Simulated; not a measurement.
# TiO2 (Rutile, P4_2/mnm): zone-centre modes under pressure

Aim: how do the optical modes of TiO2 (Rutile, P4_2/mnm) move with volume?

Main program and level: unnamed code; DFT PBE, scalar-relativistic, plane waves, PAW; PAW set soft_1.

## Step 1: The structure

The structure is tetragonal, space group P4_2/mnm (No. 136). The conventional cell has a = 4.592 Å, b = 4.592 Å, c = 2.957 Å, α = 90.00°, β = 90.00°, γ = 90.00°. Nearest to O lie 3 Ti at 1.95 to 1.98 Å. Ti has 6 O at 1.95 to 1.98 Å nearest. Farther neighbours and most contacts between anions are not listed.

## Step 2: Bringing the structure to rest

Harmonic phonons are second derivatives at a point where the forces vanish, and they are wanted at zero stress, so atoms and cell are relaxed first.

input.yaml reads:

```yaml
crystal:
  lattice:
    - [4.5922, 0.0, 0.0]
    - [0.0, 4.5922, 0.0]
    - [0.0, 0.0, 2.9574]
  atoms:
    - { symbol: O, position: [0.30496, 0.30496, 0.0] }
    - { symbol: O, position: [0.19504, 0.80496, 0.5] }
    - { symbol: O, position: [0.69504, 0.69504, 0.0] }
    - { symbol: O, position: [0.80496, 0.19504, 0.5] }
    - { symbol: Ti, position: [0.0, 0.0, 0.0] }
    - { symbol: Ti, position: [0.5, 0.5, 0.5] }
kpoints:
  mp_grid: { grid: [6, 6, 10] }
hamiltonian:
  xc: pbe
  pseudopotentials: { kind: paw, paw: { folder: soft_1 } }
scf:
  occupations: { method: gaussian, width: 0.02 }
output:
  forces: true
  stress: true
  eigenvalues: true
  write_density: true
  write_potential: true
  elf: true
  volumetric_format: npy
relax:
  adjacent_minimum: "off"
  f_tol: 0.005
  max_steps: 80
  cell: { stress_tol: 0.05 }
```

On the command line:

```bash
dft run input.yaml --threads 4 --pin off --max-ram 16384MiB --backend cpu --events-out ev --progress --plain --runs-dir out
```

Numbers of over 12 decimals in the logs are rounded to 6 here.

What it wrote:

```text
Engine: dft, x86_64-unknown-linux-gnu
Pseudopotentials: kind: paw
Pseudopotential: O, paw, valence charge 6, recommended cutoff 420 eV (normal), soft_1/O.paw
Pseudopotential: Ti, paw, valence charge 12, recommended cutoff 420 eV (normal), soft_1/Ti.paw
Functional definition: PBE
  parameter kappa = 0.804
  parameter beta = 0.066725
  exchange = pbe_x(kappa = kappa, mu = beta*pi^2/3)
  correlation = pbe_c(beta = beta)
Crystal: 6 atoms, lattice volume = 62.367 Å³
Basis set: ecut = 420 eV, 1217 PW (Γ), exchange–correlation on 64×64×40 points (8 copies of the dense FFT grid, shifted against one another)
Bands: 30, of which v1, the nominal top of the filled ones, is band 24 counted from 1 (23 counted from 0)
Symmetry: 16 space group operations
Space group: P42/mnm (ITA 136), of the structure as read, at distance tolerance 4.0e-5 Å
k-points: 60 of 360
Non-local potential: O, projectors of the file, l = 0: 2, l = 1: 2, l = 2: 1
Non-local potential: Ti, projectors of the file, l = 0: 3, l = 1: 2, l = 2: 3, l = 3: 1
PAW form: soft (Blöchl's): semilocal exchange-correlation on the pseudo side does not see the compensation charge
PAW one-centre angular grid: O, 110 points (default); XC on 64 Gauss nodes
PAW one-centre angular grid: Ti, 590 points (default); XC on 64 Gauss nodes
Initial density: superposition of atomic densities (chi_scale 0.1, normalization cell, long waves kept (reshape's long-wave potential 0.00 eV rms))
Initial wavefunctions: pseudopotential atomic-orbital guess
Functional: x = pbe(κ = 0.804, μ = 0.219515), c = pbe(β = 0.066725)
SCF iter   1: F=—  HF=-7277.523367 eV  |F-HF|=—  |Δ(HF+E_count)|=         —  Δρ=6.57e-2  dr2=2.62e0  ethr=3.10e-3  ⟨swp⟩=5.6  Hψ=6201  notcnv=0
preconditioner: auto → Resta (q_TF=auto, 2.612 Å⁻¹)  ε∞=8.5  [insulator: Δε(μ)=2.159 eV  Ē_g=9.709 eV  σ=0.020 eV  W_gap=1.00  n_scr=18 (ndim 8)  ℏωp=26.6 eV  f_vac=0.000  D(μ)=0.00/eV (n_scr^D=0)  ε∞_Penn≈8.5]
SCF iter   2: F=—  HF=-7277.302735 eV  |F-HF|=—  |Δ(HF+E_count)|=   2.21e-1  Δρ=3.44e-2  dr2=6.94e-1  ethr=3.10e-3  ⟨swp⟩=3.0  Hψ=3466  notcnv=0  defer=92
SCF iter   3: F=—  HF=-7277.281744 eV  |F-HF|=—  |Δ(HF+E_count)|=   2.10e-2  Δρ=8.18e-3  dr2=4.74e-2  ethr=1.45e-3  ⟨swp⟩=2.7  Hψ=2894  notcnv=0  defer=92
SCF iter   4: F=—  HF=-7277.291482 eV  |F-HF|=—  |Δ(HF+E_count)|=   9.74e-3  Δρ=1.96e-3  dr2=2.94e-3  ethr=9.88e-5  ⟨swp⟩=2.0  Hψ=2951  notcnv=0  defer=92
SCF iter   5: F=—  HF=-7277.293478 eV  |F-HF|=—  |Δ(HF+E_count)|=   2.00e-3  Δρ=3.62e-4  dr2=8.57e-5  ethr=6.12e-6  ⟨swp⟩=2.0  Hψ=2693  notcnv=0  defer=92
SCF iter   6: F=—  HF=-7277.293605 eV  |F-HF|=—  |Δ(HF+E_count)|=   1.27e-4  Δρ=1.01e-4  dr2=6.54e-6  ethr=1.79e-7  ⟨swp⟩=2.1  Hψ=2773  notcnv=0  defer=92
SCF iter   7: F=—  HF=-7277.293612 eV  |F-HF|=—  |Δ(HF+E_count)|=   6.78e-6  Δρ=2.81e-5  dr2=4.91e-7  ethr=1.36e-8  ⟨swp⟩=2.0  Hψ=2497  notcnv=0  defer=92
SCF iter   8: F=-7277.293613 eV  HF=-7277.293613 eV  |F-HF|=1.21e-8  |Δ(HF+E_count)|=   4.79e-7  Δρ=5.54e-6  dr2=1.28e-8  ethr=2.08e-10  ⟨swp⟩=12.5  Hψ=12282  notcnv=0
SCF 1 converged in 8 iterations: F = -7277.293613 eV  dr2 = 1.28e-8
  greatest PAW one-centre occupation: 0.999 electrons in one spin orbital (limit 2), on the Ti atom at site 5 (counted from 0), in its partial waves of l = 0
relax step   1: F+E_penalty+E_count = -7277.29361272 eV  Δ(F+E_penalty+E_count) = +0.000e0 eV  max|allowed force component| = 7.111e-2 eV/Å  Δτ_max = 0.0000 Å  P = +5.394 GPa  Ω = 62.367 Å³  (8 SCF iters, dr2 threshold 1.00e-7 eV, accepted)
Crystal: 6 atoms, lattice volume = 63.395 Å³
Basis set: ecut = 420 eV, 1241 PW (Γ), exchange–correlation on 64×64×40 points (8 copies of the dense FFT grid, shifted against one another)
Initial density: handed on by an earlier stage of this run
Initial wavefunctions: those handed on with the density
iter 1 solved again at ethr=1.52e-5 eV; its pass at ethr=3.10e-3 eV (dr2=7.28e-3 eV) is discarded
SCF iter   1: F=—  HF=-7277.315069 eV  |F-HF|=—  |Δ(HF+E_count)|=         —  Δρ=3.77e-3  dr2=7.51e-3  ethr=1.52e-5  ⟨swp⟩=1.1  Hψ=9860  notcnv=0
preconditioner: auto → Resta (q_TF=auto, 2.605 Å⁻¹)  ε∞=9.0  [insulator: Δε(μ)=1.827 eV  Ē_g=9.326 eV  σ=0.020 eV  W_gap=1.00  n_scr=18 (ndim 8)  ℏωp=26.4 eV  f_vac=0.027  D(μ)=0.00/eV (n_scr^D=0)  ε∞_Penn≈9.0]
SCF iter   2: F=—  HF=-7277.313931 eV  |F-HF|=—  |Δ(HF+E_count)|=   1.14e-3  Δρ=1.91e-3  dr2=2.38e-3  ethr=1.52e-5  ⟨swp⟩=2.0  Hψ=3120  notcnv=0
SCF iter   3: F=—  HF=-7277.313628 eV  |F-HF|=—  |Δ(HF+E_count)|=   3.03e-4  Δρ=6.92e-4  dr2=3.71e-4  ethr=4.96e-6  ⟨swp⟩=2.0  Hψ=2842  notcnv=0
SCF iter   4: F=—  HF=-7277.313705 eV  |F-HF|=—  |Δ(HF+E_count)|=   7.67e-5  Δρ=2.07e-4  dr2=3.99e-5  ethr=7.73e-7  ⟨swp⟩=2.1  Hψ=2648  notcnv=0
SCF iter   5: F=—  HF=-7277.313719 eV  |F-HF|=—  |Δ(HF+E_count)|=   1.42e-5  Δρ=4.72e-5  dr2=1.48e-6  ethr=8.32e-8  ⟨swp⟩=2.0  Hψ=2632  notcnv=0
SCF iter   6: F=-7277.313721 eV  HF=-7277.313721 eV  |F-HF|=2.56e-8  |Δ(HF+E_count)|=   1.48e-6  Δρ=1.18e-5  dr2=1.09e-7  ethr=1.25e-9  ⟨swp⟩=9.1  Hψ=12197  notcnv=0
SCF 2 converged in 6 iterations: F = -7277.313721 eV  dr2 = 1.09e-7
  greatest PAW one-centre occupation: 0.999 electrons in one spin orbital (limit 2), on the Ti atom at site 4 (counted from 0), in its partial waves of l = 0
relax step   2: F+E_penalty+E_count = -7277.31372079 eV  Δ(F+E_penalty+E_count) = -2.011e-2 eV  max|allowed force component| = 3.071e-2 eV/Å  Δτ_max = 0.0033 Å  P = +1.468 GPa  Ω = 63.395 Å³  energy of the carried Pulay correction = -2.782e-3 eV  (6 SCF iters, dr2 threshold 6.00e-7 eV, accepted)
Crystal: 6 atoms, lattice volume = 63.829 Å³
iter 1 solved again at ethr=2.28e-6 eV; its pass at ethr=3.10e-3 eV (dr2=1.10e-3 eV) is discarded
SCF iter   1: F=—  HF=-7277.314887 eV  |F-HF|=—  |Δ(HF+E_count)|=         —  Δρ=1.35e-3  dr2=9.48e-4  ethr=2.28e-6  ⟨swp⟩=2.5  Hψ=9520  notcnv=0
preconditioner: auto → Resta (q_TF=auto, 2.602 Å⁻¹)  ε∞=9.0  [insulator: Δε(μ)=1.843 eV  Ē_g=9.298 eV  σ=0.020 eV  W_gap=1.00  n_scr=18 (ndim 8)  ℏωp=26.3 eV  f_vac=0.026  D(μ)=0.00/eV (n_scr^D=0)  ε∞_Penn≈9.0]
SCF iter   2: F=—  HF=-7277.314748 eV  |F-HF|=—  |Δ(HF+E_count)|=   1.39e-4  Δρ=6.83e-4  dr2=3.10e-4  ethr=1.97e-6  ⟨swp⟩=2.0  Hψ=2760  notcnv=0
SCF iter   3: F=—  HF=-7277.314809 eV  |F-HF|=—  |Δ(HF+E_count)|=   6.06e-5  Δρ=2.64e-4  dr2=5.04e-5  ethr=6.47e-7  ⟨swp⟩=2.0  Hψ=2226  notcnv=0
SCF iter   4: F=—  HF=-7277.314809 eV  |F-HF|=—  |Δ(HF+E_count)|=   9.34e-8  Δρ=8.37e-5  dr2=5.96e-6  ethr=1.05e-7  ⟨swp⟩=2.6  Hψ=2765  notcnv=0
SCF iter   5: F=-7277.314811 eV  HF=-7277.314811 eV  |F-HF|=2.23e-7  |Δ(HF+E_count)|=   2.55e-6  Δρ=1.95e-5  dr2=2.69e-7  ethr=1.25e-9  ⟨swp⟩=6.3  Hψ=11281  notcnv=0
SCF 3 converged in 5 iterations: F = -7277.314811 eV  dr2 = 2.69e-7
relax step   3: F+E_penalty+E_count = -7277.31481128 eV  Δ(F+E_penalty+E_count) = -1.090e-3 eV  max|allowed force component| = 1.649e-2 eV/Å  Δτ_max = 0.0028 Å  P = -0.045 GPa  Ω = 63.829 Å³  energy of the carried Pulay correction = -3.941e-3 eV  (5 SCF iters, dr2 threshold 6.00e-7 eV, accepted)
[...]
relax step   4: F+E_penalty+E_count = -7277.31488173 eV  Δ(F+E_penalty+E_count) = -7.045e-5 eV  max|allowed force component| = 1.426e-2 eV/Å  Δτ_max = 0.0003 Å  P = -0.064 GPa  Ω = 63.851 Å³  energy of the carried Pulay correction = -4.001e-3 eV  (4 SCF iters, dr2 threshold 3.64e-7 eV, accepted)
[...]
relax step   5: F+E_penalty+E_count = -7277.31492777 eV  Δ(F+E_penalty+E_count) = -4.604e-5 eV  max|allowed force component| = 8.967e-5 eV/Å  Δτ_max = 0.0011 Å  P = +0.000 GPa  Ω = 63.859 Å³  energy of the carried Pulay correction = -4.021e-3 eV  (5 SCF iters, dr2 threshold 1.03e-7 eV, accepted)
[...]
relax step   6: F+E_penalty+E_count = -7277.31973164 eV  Δ(F+E_penalty+E_count) = -4.804e-3 eV  max|allowed force component| = 6.390e-5 eV/Å  Δτ_max = 0.0000 Å  P = +0.137 GPa  Ω = 63.859 Å³  stress off target by 1.66e-1 GPa  SCF on the basis re-selected at this cell (its energy is not comparable with the rows above)  (6 SCF iters)
[...]
relax step   7: F+E_penalty+E_count = -7277.31963222 eV  Δ(F+E_penalty+E_count) = +9.942e-5 eV  max|allowed force component| = 9.372e-7 eV/Å  Δτ_max = 0.0002 Å  P = +0.004 GPa  Ω = 63.904 Å³  energy of the carried Pulay correction = -1.251e-4 eV  (4 SCF iters, dr2 threshold 6.88e-8 eV, accepted)
iter 1 solved again at ethr=6.39e-8 eV; its pass at ethr=3.10e-3 eV (dr2=3.07e-5 eV) is discarded
SCF iter   1: F=—  HF=-7277.319667 eV  |F-HF|=—  |Δ(HF+E_count)|=         —  Δρ=1.10e-5  dr2=5.87e-8  ethr=6.39e-8  ⟨swp⟩=3.3  Hψ=11427  notcnv=0
preconditioner: auto → Resta (q_TF=auto, 2.601 Å⁻¹)  ε∞=9.0  [insulator: Δε(μ)=1.864 eV  Ē_g=9.304 eV  σ=0.020 eV  W_gap=1.00  n_scr=18 (ndim 8)  ℏωp=26.3 eV  f_vac=0.025  D(μ)=0.00/eV (n_scr^D=0)  ε∞_Penn≈9.0]
SCF iter   2: F=—  HF=-7277.319758 eV  |F-HF|=—  |Δ(HF+E_count)|=   9.10e-5  Δρ=7.35e-6  dr2=2.66e-8  ethr=1.22e-10  ⟨swp⟩=2.2  Hψ=3251  notcnv=0
SCF iter   3: F=—  HF=-7277.319758 eV  |F-HF|=—  |Δ(HF+E_count)|=   1.92e-8  Δρ=6.52e-6  dr2=2.58e-8  ethr=5.54e-11  ⟨swp⟩=2.1  Hψ=2632  notcnv=0
SCF iter   4: F=—  HF=-7277.319758 eV  |F-HF|=—  |Δ(HF+E_count)|=   1.30e-9  Δρ=1.36e-6  dr2=7.05e-10  ethr=5.38e-11  ⟨swp⟩=2.1  Hψ=2468  notcnv=0
SCF iter   5: F=—  HF=-7277.319758 eV  |F-HF|=—  |Δ(HF+E_count)|=  4.27e-10  Δρ=7.77e-7  dr2=1.96e-10  ethr=1.47e-12  ⟨swp⟩=2.2  Hψ=2640  notcnv=0
SCF iter   6: F=-7277.319758 eV  HF=-7277.319758 eV  |F-HF|=4.55e-12  |Δ(HF+E_count)|=  1.97e-10  Δρ=1.13e-7  dr2=1.01e-11  ethr=1.00e-12  ⟨swp⟩=5.8  Hψ=7480  notcnv=0
SCF 8 converged in 6 iterations: F = -7277.319758 eV  dr2 = 1.01e-11
relax step   8: F+E_penalty+E_count = -7277.31975821 eV  Δ(F+E_penalty+E_count) = -1.260e-4 eV  max|allowed force component| = 1.327e-5 eV/Å  Δτ_max = 0.0000 Å  P = +0.005 GPa  Ω = 63.904 Å³  stress off target by 7.48e-3 GPa  SCF on the basis re-selected at this cell (its energy is not comparable with the rows above)  (6 SCF iters)
basis re-selected at this cell: Δ(F+E_penalty+E_count) = -1.260e-4 eV, ΔP = +0.001 GPa vs the last step (what re-selecting the basis moved, of the pressure what is left beyond the Pulay correction that the steps carried, after the strain that the cell walked since its last selection, with what the two solves' SCF thresholds leave and, on support functions, any second-order correction that the steps lacked; it is no m [...]
SCF converged after 6 iterations
Free energy (F): -7277.319758 eV
Harris-Foulkes:  -7277.319758 eV  (|F-HF|=4.55e-12)
Internal energy: -7277.319758 eV  (E = F + TS)
E sigma→0 (E₀):  -7277.319758 eV
Fermi energy:    9.613880 eV
--- Per-component energies (eV) ---
  E_band       = -410.526467
  E_kinetic    = 1229.526578
  E_local      = -3238.572703  (includes V_loc(G=0)·N_el)
  E_nonlocal   = 322.467533
  E_hartree    = 1222.853643
  E_xc         = -519.999314
  E_vxc        = -658.052123  (∫ρ·V_xc dr)
  E_paw        = -2729.333062  (= ΣΔE_a)
  E_vpaw       = -511.606082  (= ΣTr[D̂ρ^β])
  E_aug_tail   = 0.002983  (compensation charges beyond the density's cutoff)
  E_ewald      = -3564.265416
  E_smearing   = -0.000000  (= −TS)
  E_closure    = 0.000000  (closes the sum)
  Σ components = -7277.319758   (vs F -7277.319758, Δ=0.00e0)
--- Forces (eV/Å), atoms counted from 1 ---
  atom   1  O     -0.00001327    -0.00001327     0.00000000
  atom   2  O      0.00001327    -0.00001327     0.00000000
  atom   3  O      0.00001327     0.00001327     0.00000000
  atom   4  O     -0.00001327     0.00001327     0.00000000
  atom   5  Ti    -0.00000000     0.00000000     0.00000000
  atom   6  Ti     0.00000000     0.00000000     0.00000000
  max |Σ_I F_I| component: 1.73e-18 eV/Å
--- Stress (GPa, compression-positive) ---
        0.007477       0.000000       0.000000
        0.000000       0.007477       0.000000
        0.000000       0.000000       0.000109
  P = ⅓ Tr σ = 0.0050 GPa (0.050 kbar)
--- Band table (eV; the first three rows and the last of 60) ---
  k-point 0: bands = [... 20 lower, 8.0294, 8.2635, 8.2635, 8.6821, 10.5457, 10.8298, 11.0981, 11.1742, ... 2 higher]
  k-point 1: bands = [... 20 lower, 7.6091, 8.0659, 8.0659, 8.6453, 10.7945, 10.9272, 11.0259, 11.2989, ... 2 higher]
  k-point 2: bands = [... 20 lower, 6.7814, 7.5614, 7.5614, 8.4659, 10.9040, 11.1141, 11.2610, 11.6011, ... 2 higher]
  k-point 59: bands = [... 20 lower, 7.4781, 7.4781, 8.0188, 8.0188, 11.2419, 11.2419, 11.8546, 11.8546, ... 2 higher]
--- Relaxed structure (6 steps of the walk, 6 accepted, 2 SCFs on fresh bases) ---
  F+E_penalty+E_count = -7277.31975821 eV   max|allowed force component| = 1.327e-5 eV/Å   (the final SCF, on the basis selected at the relaxed cell)
  cell:  # Å, volume = 63.9042 Å³
    - [4.643530, 0, 0.0]
    - [0, 4.643530, 0.0]
    - [0.0, 0.0, 2.963689]
  atoms:
    - { symbol: O, position: [0.305120, 0.305120, 0.0] }
    - { symbol: O, position: [0.194880, 0.805120, 0.5] }
    - { symbol: O, position: [0.694880, 0.694880, 0.0] }
    - { symbol: O, position: [0.805120, 0.194880, 0.5] }
    - { symbol: Ti, position: [0, 0, 0.0] }
    - { symbol: Ti, position: [0.5, 0.5, 0.5] }
```

The job ended after 4.4 s (4 threads of AMD EPYC 9R45, shared host; peak memory 0.58 GiB; 16 s of CPU time).

Relaxation path:

```
step  energy less that of the first step (eV)  largest force component (eV/Å)  pressure (GPa)  volume (Å³)
   1                                   0.0000                          0.0711            5.39        62.37
   2                                  -0.0201                          0.0307            1.47        63.40
   3                                  -0.0212                          0.0165           -0.05        63.83
   4                                  -0.0213                          0.0143           -0.06        63.85
   5                                  -0.0213                          0.0001            0.00        63.86
  6*                                  -0.0261                          0.0001            0.14        63.86
   7                                  -0.0260                          0.0000            0.00        63.90
  8*                                  -0.0261                          0.0000            0.01        63.90
```

Relaxation steps marked * repeat the geometry before them on a plane-wave basis chosen anew for their cell, so energy and pressure can jump there.

The run keeps the 16 symmetry operations that it works with, so distortions that break them were not tested.

```
conventional cell, symmetrised  before  after  change
                         a (Å)   4.592  4.644  +1.1 %
                         b (Å)   4.592  4.644  +1.1 %
                         c (Å)   2.957  2.964  +0.2 %
              volume (Å³/atom)   10.39  10.65  +2.5 %
```

The relaxed structure:

```xyz
6
Lattice="4.6435 0.0000 0.0000 0.0000 4.6435 0.0000 0.0000 0.0000 2.9637" Properties=species:S:1:pos:R:3 pbc="T T T"
O     1.4168    1.4168    0.0000
O     0.9049    3.7386    1.4818
O     3.2267    3.2267    0.0000
O     3.7386    0.9049    1.4818
Ti    0.0000    0.0000    0.0000
Ti    2.3218    2.3218    1.4818
```

Numbers from this step:

```
pressure          : 0.005021 GPa
gap on the k-mesh : 1.864 eV
volume per atom   : 10.65 Å³
```

Valence density in the ab plane at fractional z = 0.000, with atoms of O and Ti within 0.2 Å of it. It is the smooth field of the valence electrons, not physical close to the nuclei.

Ten even steps from '_' (0 e/Å³) to '@' (11 e/Å³), each cell a mean:
```
%%==..__________________::**
::..______________________..
________________..----..____
________________::****::____
________________::====..____
__________________....______
____________________________
______::--::________________
____..==**==..______________
____..--++--..______________
..____......________________
++--____________________..==
@@**..__________________--%%
```
Columns run along a (4.6 Å), rows up along b (4.6 Å). Atoms in or near the plane, at fractional coordinates: O at (0.31, 0.31), O at (0.69, 0.69), Ti at (0.00, 0.00).

Electrostatic potential energy in the ab plane at fractional z = 0.000, with atoms of O and Ti within 0.2 Å of it. With pseudopotentials it is smooth inside the atoms' cores, unlike the true potential.

Values in eV, 13 rows by 14 columns, each cell a mean:
```
-34 -32 -18   3  11  14  15  15  14  13   9  -4 -24 -33
-26 -19  -4   8  12  14  15  14  12   6   4   3 -10 -23
 -3   2   7  11  13  14  14  12  -4 -21 -23  -8   3   0
 10  11  12  13  13  13  13   8 -18 -32 -33 -19   6  10
 13  14  14  14  13  12  11   8 -14 -29 -29 -12  10  14
 15  15  15  14  12  11  10   9   4  -6  -5   8  14  15
 15  15  14  11   7   8   9   9  10  11  13  14  15  15
 14  14   9 -13 -23 -17   3  10  11  12  13  14  14  14
 12  12  -2 -28 -34 -29  -7  11  12  13  13  13  13  12
  5   7   0 -24 -31 -24  -2  13  14  13  13  11   9   6
-16  -9   1  -4  -9  -2  11  14  14  13  12   7  -2 -13
-32 -27 -12   5  11  13  15  15  14  13  10  -1 -19 -31
-34 -33 -21   2  11  14  15  15  15  13   8  -7 -28 -34
```
Columns run along a (4.6 Å; values clipped at the 3rd and 97th percentile), rows up along b (4.6 Å). Atoms in or near the plane, at fractional coordinates: O at (0.31, 0.31), O at (0.69, 0.69), Ti at (0.00, 0.00).

ELF in the ab plane at fractional z = 0.000, with atoms of O and Ti within 0.2 Å of it. It is the smooth field of the valence electrons, not physical close to the nuclei.

Ten even steps from '_' (0.02) to '@' (0.80), each cell a mean:
```
%%%%==__________::==::::##@@
##++..________==%%@@%%==--**
..__________::##@@@@@@@@++..
____________--@@@@**++@@%%--
____________::##@@####@@%%--
______::--::..==%%@@@@@@**..
__::++%%@@##==..--++**==..__
__++@@@@@@@@%%==......______
..**@@%%==##@@**..__________
__--@@@@##%%@@**..__________
==--==@@@@@@%%--________..--
@@%%----****==__________++%%
##@@++__....__________::##%%
```
Columns run along a (4.6 Å), rows up along b (4.6 Å). Atoms in or near the plane, at fractional coordinates: O at (0.31, 0.31), O at (0.69, 0.69), Ti at (0.00, 0.00).

In this step the volume went from 10.39 to 10.65 Å³/atom.

## Step 3: Tight relaxation

Phonons need small forces and stress, so the relaxation is finished with tight tolerances on 8×8×12 k points.

input.yaml reads:

```yaml
crystal:
  lattice:
    - [4.64353032, 0.0, 0.0]
    - [0.0, 4.64353032, 0.0]
    - [0.0, 0.0, 2.9636894479]
  atoms:
    - { symbol: O, position: [0.3051201455, 0.3051201455, 0.0] }
    - { symbol: O, position: [0.1948798545, 0.8051201455, 0.5] }
    - { symbol: O, position: [0.6948798545, 0.6948798545, 0.0] }
    - { symbol: O, position: [0.8051201455, 0.1948798545, 0.5] }
    - { symbol: Ti, position: [0.0, 0.0, 0.0] }
    - { symbol: Ti, position: [0.5, 0.5, 0.5] }
kpoints:
  mp_grid: { grid: [8, 8, 12] }
hamiltonian:
  xc: pbe
  pseudopotentials: { kind: paw, paw: { folder: soft_1 } }
scf:
  occupations: { method: fixed }
output:
  forces: true
  stress: true
  eigenvalues: true
relax:
  adjacent_minimum: "off"
  f_tol: 0.001
  max_steps: 60
  cell: { stress_tol: 0.01 }
```

What it wrote:

```text
[...]
Crystal: 6 atoms, lattice volume = 63.904 Å³
Basis set: ecut = 420 eV, 1241 PW (Γ), exchange–correlation on 64×64×40 points (8 copies of the dense FFT grid, shifted against one another)
Bands: 30, of which v1, the nominal top of the filled ones, is band 24 counted from 1 (23 counted from 0)
Symmetry: 16 space group operations
[...]
k-points: 105 of 768
[...]
cell:  # Å, volume = 63.9042 Å³
    - [4.64353032, 0.0, 0.0]
    - [0.0, 4.64353032, 0.0]
    - [0.0, 0.0, 2.9636894479]
  atoms:
    - { symbol: O, position: [0.3051201455, 0.3051201455, 0.0] }
    - { symbol: O, position: [0.1948798545, 0.805120, 0.5] }
    - { symbol: O, position: [0.6948798545, 0.6948798545, 0.0] }
    - { symbol: O, position: [0.805120, 0.1948798545, 0.5] }
    - { symbol: Ti, position: [0.0, 0.0, 0.0] }
    - { symbol: Ti, position: [0.500000, 0.500000, 0.5] }
[key lines of the parts left out:]
SCF converged after 8 iterations
Free energy (F): -7277.319715 eV
Fermi energy:    8.682076 eV
P = ⅓ Tr σ = 0.0050 GPa (0.050 kbar)
```

Wall time 2 s (4 threads); peak memory 0.58 GiB; 7.5 s of CPU time.

Little changed from the start: no atom moved by 0.005 Å and no cell edge by 0.1 %.

This step gave:

```
pressure : 0.005002 GPa
```

The largest force component left is 0.024 meV/Å and the pressure is 0.005 GPa, within the tolerances set. The cell now holds 10.65 Å³/atom.

(Continued in part 2 of 3.)

[Logs are printed without paths, hosts, clocks, repeated set-up lines and the standing remarks that a program may print on its own settings, such as how far it seeks lower states.]

[Hosts, paths, dates, database ids (printed as entryN), source tags and the programs' standing remarks are cut or masked in the printed files.]
